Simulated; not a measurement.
# ScBr3 monolayer in a perpendicular field, part 2 of 2

Wanted: the out-of-plane response of the ScBr3 monolayer. A positive field points along +c.

Plane-wave DFT, PBE-D3(BJ), built-in PAW (set soft_1); PAW set soft_1.

So far. Step 2 (Relaxation): The lattice constant a goes from 7.152 to 6.665 Å.

### Step 3. Single point, field 0

A sawtooth potential applies the field, turning back in the middle of the vacuum. With the dipole correction the typed value is the field outside the slab. The induced dipole is small, so the SCF threshold is tight.

The cell differs from the one that the last finished run ended in (c 37.562 → 21.067 Å).

Contents of input.yaml:

```yaml
crystal:
  lattice:
    - [6.6652258584, 0.0, 0.0]
    - [-3.3326129292, 5.7722549154, 0.0]
    - [0.0, 0.0, 21.0671426123]
  atoms:
    - { symbol: Br, position: [0.6484045963, 0.0, 0.4272055383] }
    - { symbol: Br, position: [0.0, 0.6484045963, 0.4272055383] }
    - { symbol: Br, position: [0.3515954037, 0.3515954037, 0.4272055383] }
    - { symbol: Sc, position: [0.3333333333, 0.6666666667, 0.5] }
    - { symbol: Sc, position: [0.6666666667, 0.3333333333, 0.5] }
    - { symbol: Br, position: [0.3515954037, 0.0, 0.5727944617] }
    - { symbol: Br, position: [0.0, 0.3515954037, 0.5727944617] }
    - { symbol: Br, position: [0.6484045963, 0.6484045963, 0.5727944617] }
kpoints:
  mp_grid: { grid: [6, 6, 1] }
  band_path:
    path: [[0, 0, 0], [0.5, 0, 0], [0.33333333, 0.33333333, 0], [0, 0, 0]]
    npoints: 16
hamiltonian:
  xc: pbe
  dispersion: d3bj
  pseudopotentials: { kind: paw, paw: { folder: soft_1 } }
scf:
  occupations: { method: fermi_dirac, width: 0.02585 }
  convergence: { dr2_threshold: 1.0e-10 }
efield:
  axis: 3
  dipole_correction: true
  ramp_position: 0.97
  ramp_width: 0.06
  amplitude: 0
output:
  dos: { projected: true, e_range: [-6, 5] }
  write_potential: true
  write_density: true
  volumetric_format: npy
  elf: true
```

Launch:

```console
$ dft run input.yaml --threads 4 --pin off --max-ram 6144MiB --backend cpu --events-out ev --progress --plain --runs-dir out
```

Numbers of over 12 decimals in the logs are rounded to 6 here.

The log of the run:

```text
[...]
Crystal: 8 atoms, lattice volume = 810.524 Å³
Basis set: ecut = 420 eV, 15803 PW (Γ)
Bands: 40, of which v1, the nominal top of the filled ones, is band 32 counted from 1 (31 counted from 0)
Symmetry: 6 space group operations
k-points: 7 of 36 (time reversal used)
[...]
SCF iter   1: F=—  HF=-20986.950246 eV  |F-HF|=—  |Δ(HF+E_count)|=         —  Δρ=1.55e-2  dr2=2.91e0  ethr=3.10e-3  p=0.000 e·Å  D=8.29e-15 V/Å  ΔV_dip=-0.00 eV  dr2_dipole=2.87e-9  V_vac-E_F(+/−)=6.22/6.22 eV  ⟨swp⟩=8.6  Hψ=1247  notcnv=0
efield: sawtooth ramp at fractional position 0.9700 (set: `efield.ramp_position`, or a place that a band, a saddle search or an elastic batch's reference lends), width 0.0600; the density the first Hamiltonian is built on has a dipole p = 0.000 e·Å; the dipole correction subtracts the counter field D = 8.29e-15 V/Å, which shifts the + side's vacuum level by -0.00 eV against the − side's; the planar-averaged density in the ramp window peaks in size at 3.8e-7 e/Å³
[...]
SCF iter   2: F=—  HF=-20986.264791 eV  |F-HF|=—  |Δ(HF+E_count)|=   6.85e-1  Δρ=6.98e-3  dr2=5.86e-1  ethr=3.10e-3  p=0.000 e·Å  D=8.82e-6 V/Å  ΔV_dip=-0.00 eV  dr2_dipole=4.81e-9  V_vac-E_F(+/−)=6.20/6.20 eV  ⟨swp⟩=3.0  Hψ=630  notcnv=0  defer=14
[...]
SCF iter  11: F=-20986.204258 eV  HF=-20986.204258 eV  |F-HF|=3.64e-12  |Δ(HF+E_count)|=  1.46e-11  Δρ=1.75e-8  dr2=2.30e-12  ethr=1.00e-12  p=0.000 e·Å  D=5.99e-9 V/Å  ΔV_dip=-0.00 eV  dr2_dipole=3.48e-14  V_vac-E_F(+/−)=5.70/5.70 eV  ⟨swp⟩=10.1  Hψ=742  notcnv=0
SCF 1 converged in 11 iterations: F = -20986.204258 eV  dr2 = 2.30e-12
[...]
NSCF: frozen V_eff on 49 k-points
efield: sawtooth ramp at fractional position 0.9700 (kept from the solve that this one continues, or follows in the run), width 0.0600; the density the first Hamiltonian is built on has a dipole p = 0.000 e·Å; the dipole correction subtracts the counter field D = 5.99e-9 V/Å, which shifts the + side's vacuum level by -0.00 eV against the − side's; the planar-averaged density in the ramp window peaks in size at 3.8e-7 e/Å³
WARN: The output density's exchange-correlation potential varies sharply where the density is thin. Do not read a vacuum level from v_tot or v_xc, or from such a field of the output density. On a cell that repeats whose density bears no net charge and no dipole along the vacuum's axis use v_es (v_loc + v_h of the components); under efield.dipole_correction with no amplitude use v_es + v_field, which holds any externa [...]
SCF converged after 11 iterations
Free energy (F): -20986.204258 eV
[...]
Internal energy: -20986.204258 eV  (E = F + TS)
E sigma→0 (E₀):  -20986.204258 eV
Fermi energy:    -2.788462 eV
Dipole field:    D = -0.000000 V/Å  (p = -0.000001 e·Å, saw-weighted, corrected)
Work function:   Φ+ = 5.6981 eV   Φ− = 5.6981 eV
Levels:          The Fermi level and band energies are counted from a zero that moves with the ramp; work functions are not
[...]
--- Band table (eV; the first three rows and the last of 7) ---
  k-point 0: bands = [... 28 lower, -4.5562, -4.5562, -4.2776, -4.2776, -0.9654, -0.9654, -0.9380, -0.8690, ... 4 higher]
  k-point 1: bands = [... 28 lower, -4.6271, -4.5535, -4.5515, -4.3412, -1.0569, -0.9914, -0.9412, -0.7364, ... 4 higher]
  k-point 2: bands = [... 28 lower, -4.9230, -4.6533, -4.5402, -4.3983, -1.1726, -1.1411, -0.8981, -0.7453, ... 4 higher]
  k-point 6: bands = [... 28 lower, -4.7947, -4.7622, -4.5380, -4.5380, -1.2414, -1.2414, -1.0268, -0.7377, ... 4 higher]
```

Elapsed: 12 s, on 4 threads of Intel Xeon Platinum 8488C (Sapphire Rapids), shared host; peak memory 1.6 GiB.

Numbers from this step:

- dipole along the normal: -5.32e-7 e·Å
- gap along the path: 3.007 eV
- smallest direct gap along the path: 3.090 eV
- ionisation energy, upper face: 7.187 eV
- electron affinity, upper face: 4.180 eV
- gap, the smaller of path and mesh: 3.007 eV

Running mean over a fixed 2.8 Å (it still follows the layers) of the planar mean; the ramp of the sawtooth is left out. Electron's electrostatic potential energy less the Fermi level against z:

| z (Å) | electron's electrostatic potential energy less the Fermi level (eV) |
| --- | --- |
| 3.0 | 5.70 |
| 3.5 | 5.70 |
| 4.0 | 5.70 |
| 4.5 | 5.70 |
| 5.0 | 5.70 |
| 5.5 | 5.69 |
| 6.0 | 5.67 |
| 6.5 | 5.56 |
| 7.0 | 4.98 |
| 7.5 | 3.23 |
| 8.0 | 1.01 |
| 8.5 | -0.574 |
| 9.0 | -2.05 |
| 9.5 | -3.50 |
| 10.0 | -3.86 |
| 10.5 | -3.63 |
| 11.0 | -3.82 |
| 11.5 | -3.62 |
| 12.0 | -2.26 |
| 12.5 | -0.755 |
| 13.0 | 0.747 |
| 13.5 | 2.92 |
| 14.0 | 4.82 |
| 14.5 | 5.52 |
| 15.0 | 5.66 |
| 15.5 | 5.69 |
| 16.0 | 5.70 |
| 16.5 | 5.70 |
| 17.0 | 5.70 |
| 17.5 | 5.70 |
| 18.0 | 5.70 |

The density of states has structure finer than the step of the table below, so its rows give means over 0.25 eV, whole bins alone (the curve runs from -6 to 2.88 eV). Peaks (eV: height): -3.740: 47.0, -3.350: 39.4, -2.800: 83.3, -2.440: 30.2, -1.750: 37.3, 1.550: 35.3, 2.050: 55.7.

The density of states by energy, zero at the Fermi level of the run, which the smearing sets inside the gap; means over each step:

energy (eV), density of states (states/eV a cell) and a bar:
```
    -4.75        0.0 
    -4.50        6.8 ###########
    -4.25        7.3 ############
    -4.00        2.4 ####
    -3.75       18.9 ##############################
    -3.50       10.9 #################
    -3.25       11.2 ##################
    -3.00       11.1 ##################
    -2.75       14.4 #######################
    -2.50       12.2 ###################
    -2.25       11.6 ##################
    -2.00       12.4 ####################
    -1.75       13.7 ######################
    -1.50        3.5 ######
    -1.25        0.0 
    -1.00        0.0 
    -0.75        0.0 
    -0.50        0.0 
    -0.25        0.0 
     0.00        0.0 
     0.25        0.0 
     0.50        0.0 
     0.75        0.0 
     1.00        0.0 
     1.25        0.0 
     1.50        9.5 ###############
     1.75       12.6 ####################
     2.00       12.0 ###################
     2.25       13.2 #####################
     2.50        0.0
```

Projected DOS per atom over height of the atomic layer and energy from the Fermi level. Layers: Br3 Sc2 Br3 from below.

Values in states/eV, 22 rows by 3 columns, each cell a mean:
```
0.0 0.0 0.0
0.2 4.4 0.2
0.2 5.4 0.2
0.1 3.3 0.1
0.0 0.0 0.0
0.0 0.0 0.0
0.0 0.0 0.0
0.0 0.0 0.0
0.0 0.0 0.0
0.0 0.0 0.0
0.1 0.0 0.1
2.5 0.2 2.5
2.0 0.3 2.0
1.7 0.4 1.7
1.9 1.1 1.9
1.7 0.9 1.7
2.1 0.7 2.1
0.8 0.4 0.8
0.6 0.4 0.6
0.0 0.0 0.0
0.0 0.0 0.0
0.0 0.0 0.0
```
Columns: height of the atomic layer (Å) from 9 to 12.1; rows upwards: energy from the Fermi level (eV) from -5.96 to 2.86.

The electronic bands at the labelled points (eV, zero at the Fermi level of the run, which the smearing sets inside the gap):

| point | band 29 | band 30 | band 31 | band 32 | band 33 | band 34 | band 35 | band 36 |
| --- | --- | --- | --- | --- | --- | --- | --- | --- |
| Γ | -1.77 | -1.77 | -1.49 | -1.49 | 1.82 | 1.82 | 1.85 | 1.92 |
| halfway | -2.08 | -1.83 | -1.76 | -1.60 | 1.68 | 1.72 | 1.87 | 2.08 |
| M | -2.09 | -1.90 | -1.78 | -1.57 | 1.52 | 1.60 | 1.91 | 2.00 |
| halfway | -2.00 | -1.94 | -1.76 | -1.66 | 1.54 | 1.57 | 1.83 | 2.03 |
| K | -2.01 | -1.97 | -1.75 | -1.75 | 1.55 | 1.55 | 1.76 | 2.05 |
| halfway | -1.92 | -1.86 | -1.77 | -1.66 | 1.67 | 1.68 | 1.85 | 2.06 |
| Γ | -1.77 | -1.77 | -1.49 | -1.49 | 1.82 | 1.82 | 1.85 | 1.92 |

Electrostatic potential energy in the ca plane at fractional y = 0.333, with atoms of Br and Sc within 0.2 Å of it. With pseudopotentials it is smooth inside the atoms' cores, unlike the true potential.

Values in eV, 10 rows by 16 columns, each cell a mean:
```
  3   3   3   3   3   3   3   2   0 -12 -45 -11   3   3   3   3
  3   3   3   3   3   3   2   0  -7  -8 -10   0   3   3   3   3
  3   3   3   3   3   3   2  -2 -32 -31  -2   2   3   3   3   3
  3   3   3   3   3   3   2  -3 -37 -37  -3   2   3   3   3   3
  3   3   3   3   3   3   1  -3 -15 -15  -1   2   3   3   3   3
  3   3   3   3   3   3  -7 -34  -8  -1   1   3   3   3   3   3
  3   3   3   3   3   3 -16 -49 -14   1   2   3   3   3   3   3
  3   3   3   3   3   3  -5 -28  -4   1   1   2   3   3   3   3
  3   3   3   3   3   3   2   0   1  -1 -13  -1   3   3   3   3
  3   3   3   3   3   3   3   2   1 -12 -47 -13   3   3   3   3
```
Columns run along c (16.0 Å, from fractional 0.08 to 0.84 of the cell; values clipped at the 3rd and 97th percentile), rows up along a (6.7 Å). Atoms in or near the plane, at fractional coordinates: Br at (0.43, 0.35), Sc at (0.50, 0.67), Br at (0.57, 0.00).

ELF in the ca plane at fractional y = 0.333, with atoms of Br and Sc within 0.2 Å of it. It is the smooth field of the valence electrons, not physical close to the nuclei.

Ten even steps from '0' (0.00) to '9' (0.89), each cell a mean:
```
00000000000000000000000037971289863100000000
00000000000000000000000016998899752100000000
00000000000000000000100002589998531000000000
00000000000000000000000244246764210000000000
00000000000000000000003667511210000000000000
00000000000000000000004624610000000000000000
00000000000000000000004745610000000000000000
00000000000000000134422676300000000000000000
00000000000000013578885221001000000000000000
00000000000000136899999620000000000000000000
00000000000000247997469851000000000000000000
00000000000000257994039851000000000000000000
00000000000000247996369851000000000000000000
00000000000000136899999730122221000000000000
00000000000000013678987411477765310000000000
00000000000000001235553114899998631000000000
00000000000000000000000027997799852100000000
00000000000000000000000038961189863100000000
```
Columns run along c (16.0 Å, from fractional 0.08 to 0.84 of the cell), rows up along a (6.7 Å). Atoms in or near the plane, at fractional coordinates: Br at (0.43, 0.35), Sc at (0.50, 0.67), Br at (0.57, 0.00).

Valence density in the ca plane at fractional y = 0.333, with atoms of Br and Sc within 0.2 Å of it. It is the smooth field of the valence electrons, not physical close to the nuclei.

Ten steps, logarithmic in the rise over the least value, from '0' (0.0 e/Å³) to '9' (8.0 e/Å³), each cell a mean:
```
00000000000000000000000013554454200000000000
00000000000000000000111112455553100000000000
00000000000000000001111122344432100000000000
00000000000000000001112455333221000000000000
00000000000000000000114788631110000000000000
00000000000000000000125899731000000000000000
00000000000000000000125899631100000000000000
00000000000000000011223676421100000000000000
00000000000000000123333332211100000000000000
00000000000000001245554321111100000000000000
00000000000000001355555321000000000000000000
00000000000000001355145421000000000000000000
00000000000000001355455321000000000000000000
00000000000000001245554311111100000000000000
00000000000000000123433211123221000000000000
00000000000000000011211112345442100000000000
00000000000000000000000012455553200000000000
00000000000000000000000013553454210000000000
```
Columns run along c (16.0 Å, from fractional 0.08 to 0.84 of the cell), rows up along a (6.7 Å). Atoms in or near the plane, at fractional coordinates: Br at (0.43, 0.35), Sc at (0.50, 0.67), Br at (0.57, 0.00).

The gap is 3.01 eV, with the valence edge 7.19 eV and the conduction edge 4.18 eV under the upper vacuum level.

### Step 4. Single point, field 0.1 V/Å

input.yaml: that of step 3 with these lines changed.

```diff
@@ -29,7 +29,6 @@
   dipole_correction: true
-  ramp_position: 0.97
-  ramp_width: 0.06
-  amplitude: 0
+  ramp_position: 0.9288
+  ramp_width: 0.1424
+  amplitude: 0.1
 output:
-  dos: { projected: true, e_range: [-6, 5] }
   write_potential: true
@@ -37,2 +36 @@
   volumetric_format: npy
-  elf: true
```

The log of the run:

```text
[...]
Crystal: 8 atoms, lattice volume = 810.524 Å³
Basis set: ecut = 420 eV, 15803 PW (Γ)
Bands: 40, of which v1, the nominal top of the filled ones, is band 32 counted from 1 (31 counted from 0)
Symmetry: 6 space group operations
k-points: 7 of 36 (time reversal used)
[...]
k-point 0: bands = [... 28 lower, -4.5571, -4.5571, -4.2771, -4.2771, -0.9656, -0.9656, -0.9384, -0.8693, ... 4 higher]
  k-point 1: bands = [... 28 lower, -4.6284, -4.5634, -4.5415, -4.3405, -1.0572, -0.9917, -0.9415, -0.7367, ... 4 higher]
  k-point 2: bands = [... 28 lower, -4.9226, -4.6535, -4.5401, -4.3977, -1.1729, -1.1414, -0.8984, -0.7456, ... 4 higher]
  k-point 6: bands = [... 28 lower, -4.7963, -4.7621, -4.5368, -4.5368, -1.2417, -1.2417, -1.0271, -0.7379, ... 4 higher]
[key lines of the parts left out:]
SCF converged after 11 iterations
Free energy (F): -20986.209124 eV
Fermi energy:    -2.788311 eV
Dipole field:    D = 0.021726 V/Å  (p = 0.097315 e·Å, saw-weighted, corrected)
```

Wall time 12 s (4 threads); peak memory 1.5 GiB.

The dipole is 0.0973 e·Å, and the gap 3.006 eV.

### Step 5. Atoms held, field -0.1 V/Å

input.yaml: that of step 4 with these lines changed.

```diff
@@ -31,3 +31,3 @@
   ramp_width: 0.1424
-  amplitude: 0.1
+  amplitude: -0.1
 output:
```

The log of the run:

```text
[...]
Crystal: 8 atoms, lattice volume = 810.524 Å³
Basis set: ecut = 420 eV, 15803 PW (Γ)
Bands: 40, of which v1, the nominal top of the filled ones, is band 32 counted from 1 (31 counted from 0)
Symmetry: 6 space group operations
k-points: 7 of 36 (time reversal used)
[...]
k-point 0: bands = [... 28 lower, -4.5571, -4.5571, -4.2771, -4.2771, -0.9656, -0.9656, -0.9384, -0.8693, ... 4 higher]
  k-point 1: bands = [... 28 lower, -4.6284, -4.5634, -4.5415, -4.3405, -1.0572, -0.9917, -0.9415, -0.7367, ... 4 higher]
  k-point 2: bands = [... 28 lower, -4.9226, -4.6535, -4.5401, -4.3977, -1.1729, -1.1414, -0.8984, -0.7456, ... 4 higher]
  k-point 6: bands = [... 28 lower, -4.7963, -4.7621, -4.5368, -4.5368, -1.2417, -1.2417, -1.0271, -0.7379, ... 4 higher]
[key lines of the parts left out:]
SCF converged after 11 iterations
Free energy (F): -20986.209124 eV
Fermi energy:    -2.788311 eV
Dipole field:    D = -0.021726 V/Å  (p = -0.097315 e·Å, saw-weighted, corrected)
```

Wall time 13 s (4 threads); peak memory 1.5 GiB; 50 s of CPU time.

The dipole is -0.0973 e·Å, and the gap 3.006 eV.

### Step 6. Response, atoms held

This step: plane-wave DFT, PBE-D3(BJ), built-in PAW (set soft_1); response to a field along the normal, atoms held; PAW set soft_1.

The dipoles give the slope, and the difference of two potentials shows where the field is screened.

This step gave:

```yaml
equivalent_conductor_thickness_p_eps_0ae: 4.577 Å
distance_between_the_outer_atoms: 3.067 Å
```

The dipole of the cell by applied field:

| applied field (V/Å) | dipole of the cell (e·Å) |
| --- | --- |
| -0.1000 | -0.0973 |
| 0.0000 | -5.3e-7 |
| 0.1000 | 0.0973 |

Local field over the applied field, running mean. From the potentials at -0.1 and 0.1 V/Å; running mean over 2.5 Å. Local field over applied field against z:

z (Å), local field over applied field and a bar from the least value:
```
     4.10      1.000 ##############################
     4.54      0.999 ##############################
     4.97      0.998 ##############################
     5.41      0.994 ##############################
     5.85      0.984 #############################
     6.29      0.959 #############################
     6.73      0.901 ##########################
     7.17      0.797 #######################
     7.61      0.658 ##################
     8.05      0.507 ############
     8.49      0.361 #######
     8.92      0.249 ###
     9.36      0.187 #
     9.80      0.168 
    10.24      0.162 
    10.83      0.162 
    11.27      0.168 
    11.70      0.187 #
    12.14      0.249 ###
    12.58      0.361 #######
    13.02      0.507 ############
    13.46      0.658 ##################
    13.90      0.797 #######################
    14.34      0.901 ##########################
    14.78      0.959 #############################
    15.22      0.984 #############################
    15.65      0.994 ##############################
    16.09      0.998 ##############################
    16.53      0.999 ##############################
    16.97      1.000 ##############################
```

Electrons, planar mean, per unit field. Induced electron density against z:

| z (Å) | induced electron density (e/Å³ per V/Å) |
| --- | --- |
| 4.10 | 6.8e-7 |
| 4.54 | 2.2e-6 |
| 4.97 | 7.0e-6 |
| 5.41 | 2.2e-5 |
| 5.85 | 6.5e-5 |
| 6.29 | 1.8e-4 |
| 6.73 | 4.9e-4 |
| 7.17 | 0.00120 |
| 7.61 | 0.00253 |
| 8.05 | 0.00364 |
| 8.49 | 0.00230 |
| 8.92 | 9.0e-4 |
| 9.36 | 2.2e-4 |
| 9.80 | -0.00135 |
| 10.24 | -7.8e-4 |
| 10.83 | 7.8e-4 |
| 11.27 | 0.00135 |
| 11.70 | -2.2e-4 |
| 12.14 | -9.0e-4 |
| 12.58 | -0.00230 |
| 13.02 | -0.00364 |
| 13.46 | -0.00253 |
| 13.90 | -0.00120 |
| 14.34 | -4.9e-4 |
| 14.78 | -1.8e-4 |
| 15.22 | -6.5e-5 |
| 15.65 | -2.2e-5 |
| 16.09 | -7.0e-6 |
| 16.53 | -2.2e-6 |
| 16.97 | -6.8e-7 |

The smaller of the gaps on the path and on the k-mesh, counted as 0 under 0.03 eV; in a wide-gap layer a fall can come from a state in the tilted vacuum. The gap stays at 3.01 eV for applied field from -0.1 to 0.1 V/Å.

By hand: between -0.1 and 0.1 V/Å the dipole changes by 0.1946 e·Å, a slope of 0.9732 e·Å²/V. A perfect conductor of thickness t has p = ε₀AEt, so t = 180.95 × 0.9732 / 38.473 = 4.58 Å (e/ε₀ = 180.95 V·Å, A in Å²).

The induced dipole is that of a conductor 4.58 Å thick.

### Step 7. Results

| Item | Value |
| --- | --- |
| gap without field | 3.01 eV |
| ionisation energy, upper face | 7.19 eV |
| electron affinity, upper face | 4.18 eV |
| equivalent conductor thickness, atoms held | 4.58 Å |

**Reading.** The induced dipole equals that of a perfect conductor 4.58 Å thick, while the outer atoms lie 3.07 Å apart; an out-of-plane ε follows only once a thickness t is chosen, by 1 − 1/ε = 4.58 Å / t. The gap stays within 0.01 eV of 3.01 eV over the fields run, up to 0.1 V/Å in size. Semilocal functionals give gaps that are too small, and excitons are not included. Spin-orbit coupling is left out.

[Logs are printed without paths, hosts, clocks, repeated set-up lines and the standing remarks that a program may print on its own settings, such as how far it seeks lower states.]

[Hosts, paths, dates, database ids (printed as entryN), source tags and the programs' standing remarks are cut or masked in the printed files.]

[Maps of the electrostatic potential energy from the program leave out the sawtooth potential of an applied field or a dipole correction, so their vacuum need not be flat; planar profiles and work functions include it.]

[The density of states shown here was stored with 400 of the rows of the run's finer table, so its peaks can read low, often by over a quarter, or be missed, and its means over a window can be off by a tenth or more.]
